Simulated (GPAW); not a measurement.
# ethene-1,2-dithiol between two Pd chains: transmission at several levels, part 2 of 2

How well does ethene-1,2-dithiol between two Pd chains conduct at low bias, and how far do basis and functional move the answer?

GPAW 26.7.0; GPAW LCAO, PAW setups; Landauer transmission from Green's functions with principal layers (ASE), zero bias.

So far, transmission at the Fermi level (one spin): step 2 (GPAW, dzp, PBE, GPAW) 0.647; step 3 (basis szp(dzp), PBE, GPAW) 0.373; step 4 (basis sz(dzp), PBE, GPAW) 0.498; step 5 (RPBE) 0.619.

## (8) Density threshold 0.01, grid spacing 0.22, basis sz(dzp)

The Hamiltonian is taken from the last density. The density threshold is one of the tests that end the cycle; the energy must settle too, so a loose value may not be the test that decides. The real-space grid carries density and potential; a coarse one breaks translation symmetry along the lead and scatters electrons that should pass. A smaller basis is cheaper in every inversion.

This step: GPAW LCAO, PAW setups; Landauer transmission from Green's functions with principal layers (ASE), zero bias (GPAW 26.7.0).

Contents of run.py:

```python
import json
import numpy as np
from ase import Atoms
from ase.transport.calculators import TransportCalculator
from gpaw import GPAW, FermiDirac
from gpaw.lcao.tools import get_lcao_hamiltonian
from scipy.linalg import eigh

# The junction with lead layers at both ends, along the third cell vector
device = Atoms(
    ['Pd', 'Pd', 'Pd', 'Pd', 'Pd', 'Pd', 'Pd', 'S', 'H', 'C', 'C', 'H', 'S', 'Pd', 'Pd', 'Pd', 'Pd', 'Pd', 'Pd', 'Pd'],
    positions=[
        [4.74571, 4.50000, 1.25000],
        [4.74571, 4.50000, 3.75000],
        [4.74571, 4.50000, 6.25000],
        [4.74571, 4.50000, 8.75000],
        [4.74571, 4.50000, 11.25000],
        [4.74571, 4.50000, 13.75000],
        [4.74571, 4.50000, 16.25000],
        [3.82960, 4.50000, 18.44662],
        [6.24142, 4.50000, 20.03154],
        [4.12842, 4.50000, 20.15154],
        [5.36301, 4.50000, 20.66983],
        [3.25000, 4.50000, 20.78982],
        [5.66183, 4.50000, 22.37474],
        [4.74571, 4.50000, 24.57136],
        [4.74571, 4.50000, 27.07136],
        [4.74571, 4.50000, 29.57136],
        [4.74571, 4.50000, 32.07136],
        [4.74571, 4.50000, 34.57136],
        [4.74571, 4.50000, 37.07136],
        [4.74571, 4.50000, 39.57136]],
    cell=[[9.49142, 0.0, 0.0], [0.0, 9.0, 0.0], [0.0, 0.0, 40.82136]],
    pbc=True)

# One principal layer of the lead: the first 5 atoms of the device
lead = Atoms(
    ['Pd', 'Pd', 'Pd', 'Pd', 'Pd'],
    positions=[
        [4.74571, 4.50000, 1.25000],
        [4.74571, 4.50000, 3.75000],
        [4.74571, 4.50000, 6.25000],
        [4.74571, 4.50000, 8.75000],
        [4.74571, 4.50000, 11.25000]],
    cell=[[9.49142, 0.0, 0.0], [0.0, 9.0, 0.0], [0.0, 0.0, 12.5]],
    pbc=True)

settings = dict(mode='lcao', basis='sz(dzp)', xc='PBE', h=0.22,
                occupations=FermiDirac(0.1), maxiter=250,
                mixer=dict(beta=0.1, nmaxold=8, weight=100.0),
                convergence=dict(density=0.01))
energies = np.arange(-2, 2 + 1e-9, 0.05)
eta = 0.0001
n1, n2 = 1, 1
# k and -k transmit alike, so half of the mesh across the current serves
mesh = [(i, j) for i in range(n1) for j in range(n2) if (i, j) <= (-i % n1, -j % n2)]
weights = np.array([1 if (i, j) == (-i % n1, -j % n2) else 2 for i, j in mesh]) / (n1 * n2)

# [... helper functions left out ...]
fermi_lead = ground_state(lead, (1, 1, 9), 'lead.txt')
fermi_device = ground_state(device, (1, 1, 2), 'device.txt')
# [... loop over the mesh left out, but for ...]
        # Shift the lead onto the potential of the device's first layer
        shift = ((H[:, 0, 0] - H0[:, 0, 0]) / S0[0, 0]).real.mean()
# [...]
kT = 8.617333e-5 * 77
bias = [0.1, 0.2, 0.5, 1.0, 1.5, 2.0]
# [... integrals and printing left out ...]
```

Launch:

```bash
$ OMP_NUM_THREADS=1 OPENBLAS_NUM_THREADS=1 python run.py
```

The program printed:

```text
basis functions: device 186, principal layer 60
Fermi level: lead -4.2474 eV, device -4.2894 eV; lead shifted by 0.0202 eV
largest coupling past the next layer 1.08e-04 eV, largest misfit of the first layer 0.052 eV
  E-E_F (eV)   T (one spin)  [channel counts left out]
    -2.000    9.5775e-01
    -1.950    9.2102e-01
    -1.900    9.9727e-01
    -1.850    9.3804e-01
    -1.800    9.7223e-01
    -1.750    1.0163e+00
    -1.700    1.0598e+00
    -1.650    1.0953e+00
    -1.600    1.1201e+00
    -1.550    1.1360e+00
    -1.500    1.1474e+00
    -1.450    1.1594e+00
    -1.400    1.1754e+00
    -1.350    1.1946e+00
    -1.300    1.2108e+00
    -1.250    1.2113e+00
[...]
1.650    2.7326e-03
     1.700    2.8597e-03
     1.750    2.9643e-03
     1.800    3.0761e-03
     1.850    3.1910e-03
     1.900    3.3085e-03
     1.950    3.4285e-03
     2.000    3.5509e-03
conductance at 77 K: 0.38003 G0 a cell; thermopower 24.96 uV/K
current from the zero-bias T(E) at 0.1 V: 2.8288 uA
current from the zero-bias T(E) at 0.2 V: 5.4513 uA
current from the zero-bias T(E) at 0.5 V: 13.858 uA
current from the zero-bias T(E) at 1.0 V: 28.322 uA
current from the zero-bias T(E) at 1.5 V: 41.434 uA
current from the zero-bias T(E) at 2.0 V: 65.465 uA
```

Run time: 61 s. Hardware: 1 thread of Arm Neoverse V2, shared host; peak memory 1.2 GiB.

The run finished with changed settings (conv = 0.01, h = 0.22 and basis = "sz(dzp)"); it serves as a test.

Side by side:

```
                                           quantity  this run   sound run  difference
                                   conductance (G₀)   0.38003     0.64046      -0.260
largest coupling past the next principal layer (eV)  1.085e-4    1.071e-4      1.4e-6
   largest misfit of the first principal layer (eV)  0.051531     0.12866     -0.0771
                    shift that aligns the lead (eV)  0.020247  -0.0028144      0.0231
                    basis functions of the junction       186         440        -254
               basis functions of a principal layer        60         135         -75
         transmission at the Fermi level (one spin)   0.39757     0.64729      -0.250
```

One result that differs is the largest misfit of the first principal layer, 0.0515 eV against 0.129 eV.

## (9) A second varied run

A last run, with other settings again.

run.py, as its differences from that of step 8:

```diff
@@ -47,6 +47,6 @@
 
-settings = dict(mode='lcao', basis='sz(dzp)', xc='PBE', h=0.22,
-                occupations=FermiDirac(0.1), maxiter=250,
+settings = dict(mode='lcao', basis='dzp', xc='PBE', h=0.5,
+                occupations=FermiDirac(0.1), maxiter=60,
                 mixer=dict(beta=0.1, nmaxold=8, weight=100.0),
-                convergence=dict(density=0.01))
+                convergence=dict(density=0.0001))
 energies = np.arange(-2, 2 + 1e-9, 0.05)
```

The program printed:

```text
basis functions: device 440, principal layer 135
Fermi level: lead -4.2014 eV, device -4.0778 eV; lead shifted by 0.0081 eV
largest coupling past the next layer 1.07e-04 eV, largest misfit of the first layer 0.276 eV
  E-E_F (eV)   T (one spin)  [channel counts left out]
    -2.000    4.5078e-01
    -1.950    4.5201e-01
    -1.900    4.3050e-01
    -1.850    4.5101e-01
    -1.800    4.3710e-01
    -1.750    4.2216e-01
    -1.700    4.0998e-01
    -1.650    4.0437e-01
    -1.600    4.0789e-01
    -1.550    4.2170e-01
    -1.500    4.4558e-01
    -1.450    4.7788e-01
    -1.400    5.1546e-01
    -1.350    5.5433e-01
    -1.300    5.9111e-01
    -1.250    6.2482e-01
[...]
1.650    5.5855e-03
     1.700    5.9760e-03
     1.750    6.4061e-03
     1.800    6.8794e-03
     1.850    7.3994e-03
     1.900    7.9698e-03
     1.950    8.5945e-03
     2.000    9.2778e-03
conductance at 77 K: 0.4077 G0 a cell; thermopower 12.52 uV/K
current from the zero-bias T(E) at 0.1 V: 2.9913 uA
current from the zero-bias T(E) at 0.2 V: 5.4752 uA
current from the zero-bias T(E) at 0.5 V: 8.6312 uA
current from the zero-bias T(E) at 1.0 V: 14.579 uA
current from the zero-bias T(E) at 1.5 V: 22.371 uA
current from the zero-bias T(E) at 2.0 V: 39.093 uA
```

Run time: 84 s. Hardware: 1 thread; peak memory 0.56 GiB.

The run finished. A setting was moved off its sound value on purpose, so it serves as a test and not as the result.

The fault put into the input: a grid far too coarse (h = 0.5).

The two runs compared:

```csv
quantity,this run,sound run,difference
conductance (G₀),0.40770,0.64046,-0.233
thermopower (μV/K),12.523,6.7017,5.82
largest coupling past the next principal layer (eV),1.070e-4,1.071e-4,-3.9e-8
largest misfit of the first principal layer (eV),0.27637,0.12866,0.148
shift that aligns the lead (eV),0.0080621,-0.0028144,0.0109
transmission at the Fermi level (one spin),0.42220,0.64729,-0.225
```

The two runs differ clearly in the largest misfit of the first principal layer: 0.276 eV against 0.129 eV.

## (10) Summary of results

```json
{"conductance": "0.640 G₀", "transmission at the Fermi level, mean of the spins": "0.647", "thermopower": "6.70 μV/K"}
```

What this shows: In the dzp basis the junction conducts 0.640 G₀ at 77 K, with T = 0.647 a spin at the Fermi level; no smaller basis tried comes within 10 % of that conductance. At the Fermi level the three most open eigenchannels pass 0.44, 0.15 and 0.056. The positive thermopower says that the thermally weighted transmission is larger below the Fermi level, as for hole-like transport. Measured against the first run (dzp), the nearest curve is that of dzp-RPBE (r.m.s. 0.048) and the farthest that of szp (0.15). Over the compared runs wall time goes from 106 s (sz) to 242 s (dzp), on a shared host. The geometry was built from estimated bond lengths and not relaxed, so the numbers describe this model structure. The run had no spin polarisation, so a magnetic state, which chains and small molecules with open shells often have, wasn't tested. Semilocal functionals put molecular levels too near the Fermi level, so such conductances usually come out too high, and chain electrodes have a sharper density of states than real ones. An evenly spaced straight chain is an idealisation: free chains tend to dimerise, zigzag or, where a band edge lies near the Fermi level, turn magnetic. The currents use the zero-bias T(E) throughout, which holds only while the bias is small against the distance to the nearest feature. The energy step is wider than the thermal energy, so the conductance and thermopower rest on interpolation of T(E).

[Logs are printed without paths, hosts, clocks, repeated set-up lines and the standing remarks that a program may print on its own settings, such as how far it seeks lower states.]

[Hosts, paths, dates, database ids (printed as entryN), source tags and the programs' standing remarks are cut or masked in the printed files.]
